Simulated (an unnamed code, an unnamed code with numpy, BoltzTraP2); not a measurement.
# Carriers in Na3TeBr (invented, antiperovskite type), part 3 of 4

How do electrons and holes move in Na3TeBr (invented, antiperovskite type)? Find the band edges, their curvature and the transport coefficients against doping.

unnamed code; DFT PBE, scalar-relativistic, plane waves, PAW.

So far, gap on the ground-state mesh (eV): step 2 (a first look on a coarse mesh) 2.03; step 3 (relaxation, k-mesh 4×4×4) 2.42; step 5 (tight relaxation) 2.42; step 7 (curvature at the band edges) 2.42.

## Step 8: Transport from the interpolated bands

Boltzmann transport with one relaxation time: doping only moves the chemical potential, and τ drops out of the Seebeck and Hall coefficients.

This step: DFT PBE, scalar-relativistic, plane waves, PAW (unnamed code with numpy post-processing).

This step gave:

```
hole density-of-states mass at 300 K     : 6.75 m_e, all valleys
electron density-of-states mass at 300 K : 0.333 m_e, all valleys; rough where light
gap used                                 : 2.416 eV
```

Rigid bands, constant relaxation time; rows that the mesh does not resolve are left out; x, y and z agree. Transport, by row, the first 40 of 46 rows:

```
T (K)  doping (cm^-3, + holes)  mu - E_VBM (eV)  S x (uV/K)  sigma/tau x (1/(Ω m s))  kappa_e/tau x (W/(m K s))  S² sigma/tau x (W/(m K² s))  R_H, B along z (cm³/C)  Lorenz number (1e-8 V²/K²)  conductivity mass (m_e)  minority/majority carriers  mean S with tau ~ 1/DOS (uV/K)
  300                 -1.00e21            3.262       -11.3                  4.88e19                    3.59e14                       6.20e9                -0.00623                        2.45                    0.578                    7.10e-56                             3.2
  300                 -3.00e20            2.852       -23.7                  2.00e19                    1.44e14                      1.13e10                 -0.0208                         2.4                    0.423                    1.80e-48                           -12.8
  300                 -1.00e20            2.636       -47.5                  7.51e18                    5.26e13                      1.69e10                 -0.0624                        2.33                    0.375                    2.20e-44                           -26.6
  300                 -3.00e19            2.513       -97.5                  2.39e18                    1.54e13                      2.27e10                  -0.208                        2.15                    0.354                    8.90e-42                           -69.7
  300                 -3.00e18            2.409      -261.6                  2.47e17                    1.40e12                      1.69e10                   -2.08                        1.89                    0.342                    4.90e-39                          -213.4
  300                 -1.00e18            2.377      -353.1                  8.25e16                    4.60e11                      1.03e10                   -6.23                        1.86                    0.341                    5.10e-38                          -303.2
  300                 -1.00e17            2.316      -550.1                  8.26e15                    4.57e10                       2.50e9                   -62.3                        1.84                    0.341                    5.50e-36                          -499.4
  300                  1.00e17           0.2169       954.5                  7.73e14                     4.69e9                       7.05e8                    95.4                        2.02                     3.64                    5.50e-36                           871.9
  300                  1.00e18           0.1573       756.1                  7.73e15                    4.69e10                       4.42e9                    9.54                        2.02                     3.64                    5.50e-38                           673.5
  300                  3.00e18           0.1289       661.5                  2.32e16                    1.41e11                      1.02e10                    3.18                        2.02                     3.64                    6.10e-39                           578.9
  300                  1.00e19           0.0977         558                  7.73e16                    4.69e11                      2.41e10                   0.953                        2.02                     3.65                    5.50e-40                           475.4
  300                  3.00e19           0.0689       463.9                  2.32e17                    1.40e12                      4.98e10                   0.317                        2.02                     3.65                    6.00e-41                           381.5
  300                  1.00e20           0.0366       362.4                  7.68e17                    4.66e12                      1.01e11                  0.0944                        2.02                     3.67                    5.20e-42                           280.2
  300                  3.00e20           0.0051       273.5                  2.27e18                    1.38e13                      1.70e11                  0.0308                        2.03                     3.72                    5.10e-43                             192
  300                  1.00e21          -0.0357       186.7                  7.27e18                    4.35e13                      2.54e11                 0.00848                        1.99                     3.88                    3.10e-44                           108.2
  600                 -1.00e21            3.256       -23.1                  4.86e19                    7.06e14                      2.60e10                -0.00624                        2.42                     0.58                    7.40e-28                             3.3
  600                 -3.00e20            2.845       -47.2                  1.97e19                    2.73e14                      4.38e10                 -0.0209                        2.31                    0.429                    7.00e-24                             -22
  600                 -1.00e20            2.626       -91.1                  7.37e18                    9.52e13                      6.12e10                 -0.0625                        2.15                    0.382                    1.50e-21                           -56.8
  600                 -3.00e19            2.491      -165.7                  2.33e18                    2.75e13                      6.39e10                  -0.208                        1.97                    0.363                    6.70e-20                          -124.8
  600                 -1.00e19             2.41      -249.9                  7.89e17                    8.91e12                      4.93e10                  -0.625                        1.88                    0.357                    9.50e-19                          -203.6
  600                 -3.00e18             2.34      -349.7                  2.38e17                    2.64e12                      2.91e10                   -2.08                        1.85                    0.355                    1.20e-17                          -300.8
  600                 -1.00e18             2.28      -443.2                  7.95e16                    8.75e11                      1.56e10                   -6.24                        1.83                    0.354                    1.20e-16                          -393.5
  600                 -1.00e17             2.16      -641.1                  7.96e15                    8.73e10                       3.27e9                   -62.4                        1.83                    0.354                    1.20e-14                          -591.1
  600                  1.00e17           0.5029        1050                  6.21e14                     5.06e9                       6.84e8                    74.6                        1.36                     4.54                    1.20e-14                           993.8
  600                  1.00e18           0.3838       851.3                  6.21e15                    5.06e10                       4.50e9                    7.46                        1.36                     4.54                    1.20e-16                           795.4
  600                  3.00e18            0.327       756.6                  1.86e16                    1.52e11                      1.07e10                    2.48                        1.36                     4.54                    1.30e-17                           700.8
  600                  1.00e19           0.2647       652.9                  6.21e16                    5.06e11                      2.65e10                   0.745                        1.36                     4.54                    1.20e-18                           597.2
  600                  3.00e19           0.2077       558.3                  1.86e17                    1.52e12                      5.80e10                   0.248                        1.36                     4.54                    1.30e-19                           502.8
  600                  1.00e20           0.1449       454.9                  6.18e17                    5.04e12                      1.28e11                   0.074                        1.36                     4.56                    1.20e-20                           400.1
  600                  3.00e20           0.0865       361.2                  1.84e18                    1.50e13                      2.40e11                  0.0243                        1.36                     4.59                    1.30e-21                           308.5
  600                  1.00e21           0.0189       260.4                  5.98e18                    4.85e13                      4.06e11                 0.00691                        1.35                     4.71                    1.00e-22                             215
  900                 -3.00e20            2.834       -69.7                  1.93e19                    3.83e14                      9.37e10                  -0.021                         2.2                    0.438                    1.50e-15                           -33.5
  900                 -1.00e20            2.607      -127.2                  7.18e18                    1.31e14                      1.16e11                 -0.0628                        2.02                    0.393                    8.40e-14                           -84.7
  900                 -3.00e19            2.453      -212.7                  2.25e18                    3.83e13                      1.02e11                  -0.209                        1.89                    0.376                    2.00e-12                          -165.5
  900                 -1.00e19            2.349      -301.3                  7.61e17                    1.26e13                      6.91e10                  -0.627                        1.84                     0.37                    2.30e-11                          -251.6
  900                 -3.00e18            2.249      -402.9                  2.29e17                    3.75e12                      3.72e10                   -2.09                        1.82                    0.368                    2.80e-10                            -352
  900                 -1.00e18            2.162      -496.9                  7.66e16                    1.25e12                      1.89e10                   -6.27                        1.81                    0.368                     2.60e-9                          -445.7
  900                 -1.00e17            1.982        -695                  7.66e15                    1.25e11                       3.70e9                   -62.7                        1.81                    0.368                     2.70e-7                          -643.7
  900                  1.00e17           0.8082        1085                  5.29e14                     5.04e9                       6.22e8                    61.1                        1.06                     5.33                     2.70e-7                            1064
  900                  1.00e18           0.6296       886.7                  5.29e15                    5.02e10                       4.16e9                    6.11                        1.06                     5.33                     2.70e-9                             867
```

Mean of the diagonal. The Seebeck coefficient by p-type doping:

```
p-type doping (cm^-3)  300 K (μV/K)  600 K (μV/K)  900 K (μV/K)
               1.0e17           954          1050          1085
               1.0e18           756           851           887
               3.0e18           662           757           792
               1.0e19           558           653           688
               3.0e19           464           558           594
               1.0e20           362           455           490
               3.0e20           274           361           395
               1.0e21           187           260           292
```

Table of density of states by energy, zero at the valence-band maximum; read off at these points:

```
energy (eV)  density of states (states/eV/cell)
      -1.30                                   0
      -1.20                                1.03
      -1.10                                6.84
      -1.00                                13.7
      -0.98                                13.8
      -0.90                                8.68
      -0.80                                 5.7
      -0.70                                7.72
      -0.62                                13.5
      -0.60                                11.3
      -0.52                                13.3
      -0.50                                9.86
      -0.40                                8.36
      -0.30                                10.8
      -0.20                                20.0
      -0.18                                23.7
      -0.14                                25.3
      -0.10                                14.5
       0.00                               0.542
       0.10                                   0
       0.20                                   0
       0.30                                   0
       0.40                                   0
       0.50                                   0
       0.60                                   0
       0.70                                   0
       0.80                                   0
       0.90                                   0
       1.00                                   0
       1.10                                   0
       1.20                                   0
       1.30                                   0
       1.40                                   0
       1.50                                   0
       1.60                                   0
       1.70                                   0
       1.80                                   0
       1.90                                   0
       2.00                                   0
       2.10                                   0
       2.20                                   0
       2.30                                   0
       2.40                                   0
       2.50                               0.094
       2.60                               0.159
       2.70                               0.151
       2.80                               0.166
       2.90                               0.213
       3.00                               0.303
       3.10                               0.303
       3.20                               0.321
       3.30                               0.534
       3.40                               0.620
       3.50                               0.692
       3.60                               0.779
       3.70                               0.779
       3.80                               0.728
       3.90                                1.19
```

Settings: bands on 8×8×8 points, 274 star functions (5 a point), sums on 55×55×55; no shift of the gap.

The thermal density-of-states mass of electrons, 0.33 mₑ, agrees with 0.32 mₑ from the curvature and the valley count.

Wall times in the study that this comes from, which may hold more runs than are used here (unnamed code, PBE, Na3TeBr, 5 atoms, cutoff 420 eV), all on 4 threads of AMD EPYC 9R45 (Zen 5), shared host:

| run | k-mesh | dense mesh | runs | wall time |
| --- | --- | --- | --- | --- |
| SCF | 4×4×4 | – | 1 | 0.55 s |
| cell relaxation | 4×4×4 | – | 1 | 4.1 s |
| cell relaxation | 6×6×6 | – | 2 | 1.6 to 2.3 s each |
| SCF | 6×6×6 | – | 1 | 0.84 s |
| SCF, dense-mesh levels and bands, from a saved state | 6×6×6 | 8×8×8 | 1 | 2 s |
| SCF and states at listed k-points, from a saved state | 6×6×6 | – | 1 | 3 s |

(Continued in part 4 of 4.)

[Launcher and loader lines and one remark on files are left out of these logs.]

[Logs are printed without paths, hosts, clocks, repeated set-up lines and the standing remarks that a program may print on its own settings, such as how far it seeks lower states.]

[Hosts, paths, dates, database ids (printed as entryN), source tags and the programs' standing remarks are cut or masked in the printed files.]
